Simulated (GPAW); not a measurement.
# Screening of a field by 1T-PdTe2 monolayer, part 2 of 2

How does 1T-PdTe2 monolayer screen a perpendicular field?

GPAW 26.7.0; GPAW, PAW setups; layer in a repeated cell with vacuum, relaxation of atoms and in-plane cell (the session's first sound run).

So far. Step 5 (In a field): The dipole is now -0.0428 e Å, against -2.4e-4 in the run without a field. Step 8 (Field on): The dipole is now 0.0428 e Å, against -2.4e-4 in the run without a field.

### 9. Field on

run.py reads:

```python
import json
import numpy as np
from ase import Atoms
from gpaw import GPAW, PW
from gpaw.external import ConstantElectricField

slab = Atoms(
    ['Te', 'Pd', 'Te'],
    positions=[
        [2.00882, 1.15979, 8.00000],
        [-0.00000, -0.00000, 9.38036],
        [-0.00000, 2.31959, 10.76072]],
    cell=[[4.01765, -0.0, 0.0], [-2.00882, 3.47938, 0.0], [0.0, 0.0, 18.7607]],
    pbc=[True, True, False])

slab.calc = GPAW(mode=PW(400), xc='PBE', kpts={'size': (9, 9, 1), 'gamma': True},
                 occupations={'name': 'fermi-dirac', 'width': 0.05}, nbands='160%',
                 convergence={'density': 1e-05}, maxiter=200,
                 poissonsolver={'dipolelayer': 'xy'},
                 external=ConstantElectricField(0.2, [0, 0, 1]),
                 symmetry={'tolerance': 1e-3}, txt='slab.txt')
result = {}
energy = slab.get_potential_energy()
fermi = slab.calc.get_fermi_level()
v = slab.calc.get_electrostatic_potential().mean((0, 1)) - fermi
n = slab.calc.get_pseudo_density().mean((0, 1))
L = slab.cell[2, 2]
z = np.arange(len(v)) * L / len(v)
low, high = slab.positions[:, 2].min(), slab.positions[:, 2].max()
below, above = np.interp([low - 5.8, high + 5.8], z, v)
slopes = [np.interp(x, z, np.gradient(v, z)) for x in (low - 5.8, high + 5.8)]
eps = np.array([[slab.calc.get_eigenvalues(k, s) for k in range(len(slab.calc.get_ibz_k_points()))]
                for s in range(slab.calc.get_number_of_spins())]) - fermi
top, bottom = eps[eps < 0].max(), eps[eps > 0].min()
dipole = slab.get_dipole_moment()[2]
print(f'energy {energy:.4f} eV, Fermi level {fermi:.4f} eV, dipole {dipole:.5f} e A')
print(f'potential 5.8 A off the faces, from the Fermi level: lower {below:.4f} eV, upper {above:.4f} eV')
print(f'slope of the potential there: lower {slopes[0]:.5f}, upper {slopes[1]:.5f} eV/A')
print(f'nearest levels on the mesh: {top:.4f} and {bottom:.4f} eV')
print('magnetic moment', round(slab.get_magnetic_moment(), 3))
result.update(energy=energy, fermi=fermi, dipole=dipole, below=below, above=above, slopes=slopes, edges=[top, bottom],
              z=z.tolist(), v=v.tolist(), n=n.tolist(), positions=slab.positions.tolist(),
              forces=slab.get_forces(apply_constraint=False).tolist(), moments=slab.get_magnetic_moments().tolist())
json.dump(result, open('result.json', 'w'))
```

On the command line:

```console
> OMP_NUM_THREADS=1 OPENBLAS_NUM_THREADS=1 python run.py
```

It took 66 s on 1 thread of Intel Xeon 6975P-C (Granite Rapids), shared host; peak memory 0.29 GiB.

The dipole is now 0.0856 e Å, against -2.4e-4 in the run without a field.

### 10. In a field

Changes to run.py since step 9:

```diff
@@ -19,3 +19,3 @@
                  poissonsolver={'dipolelayer': 'xy'},
-                 external=ConstantElectricField(0.2, [0, 0, 1]),
+                 external=ConstantElectricField(0.3, [0, 0, 1]),
                  symmetry={'tolerance': 1e-3}, txt='slab.txt')
```

Elapsed: 94 s, on 1 thread; peak memory 0.31 GiB.

Table of electrostatic potential energy of an electron (without an applied field's), less the Fermi level, planar mean by z:

z (Å), electrostatic potential energy of an electron (without an applied field's), less the Fermi level, planar mean (eV) and a bar from the least value:
```
      0.0        4.5 #############################
      0.5        5.4 ##############################
      1.0        5.4 ##############################
      1.5        5.4 ##############################
      2.0        5.4 ##############################
      2.5        5.4 ##############################
      3.0        5.4 ##############################
      3.5        5.4 ##############################
      4.0        5.4 ##############################
      4.5        5.4 ##############################
      5.0        5.4 ##############################
      5.5        5.3 ##############################
      6.0        5.1 ##############################
      6.5        4.4 #############################
      7.0        2.0 #########################
      7.5       -5.8 ##############
      8.0      -15.1 
      8.5       -8.4 ##########
      9.0       -7.8 ###########
      9.5      -10.6 #######
     10.0       -6.7 ############
     10.5      -13.3 ###
     11.0      -13.1 ###
     11.5       -2.4 ###################
     12.0        2.1 #########################
     12.5        3.3 ###########################
     13.0        3.6 ###########################
     13.5        3.7 ############################
     14.0        3.7 ############################
     14.5        3.7 ############################
     15.0        3.7 ############################
     15.5        3.7 ############################
     16.0        3.7 ############################
     16.5        3.7 ############################
     17.0        3.7 ############################
     17.5        3.7 ############################
     18.0        3.7 ############################
     18.5        4.0 ############################
```

The dipole is now 0.129 e Å, against -2.4e-4 in the run without a field.

### 11. The series

The members are put on one axis.

This step: induced dipole against applied field (GPAW 26.7.0).

The dipole along the normal by field:

```csv
field (V/Å),dipole along the normal (e·Å)
-0.200,-0.0856
-0.100,-0.0428
-0.050,-0.0214
0.000,-2.4e-4
0.050,0.0214
0.100,0.0428
0.200,0.0856
0.300,0.129
```

### 12. What came out

```json
{
 "work function, both faces": "4.53 eV",
 "dipole along the normal": "-2.4e-4 e Å, near the numerical noise",
 "induced dipole per field": "0.428 e Å per V/Å",
 "out-of-plane polarisability per area, α/(ε0 A)": "5.54 Å"
}
```

**Reading.** The field induces 0.428 e Å per V/Å, a polarisable thickness α/(ε0 A) of 5.54 Å beside 2.76 Å between the outermost nuclei. A perfect conductor would give the distance between its two image planes; a dielectric of thickness t gives t(1 - 1/ε). The induced dipole is linear in the field over this range. The small printed dipole stands for a step of 3.1 meV from the lower to the upper face, and the probes find -3.0 meV; values this small are near the numerical noise of both. The layer's cell and atoms come from the relaxation; spin-orbit coupling and temperature are left out.

[Logs are printed without paths, hosts, clocks, repeated set-up lines and the standing remarks that a program may print on its own settings, such as how far it seeks lower states.]

[Hosts, paths, dates, database ids (printed as entryN), source tags and the programs' standing remarks are cut or masked in the printed files.]
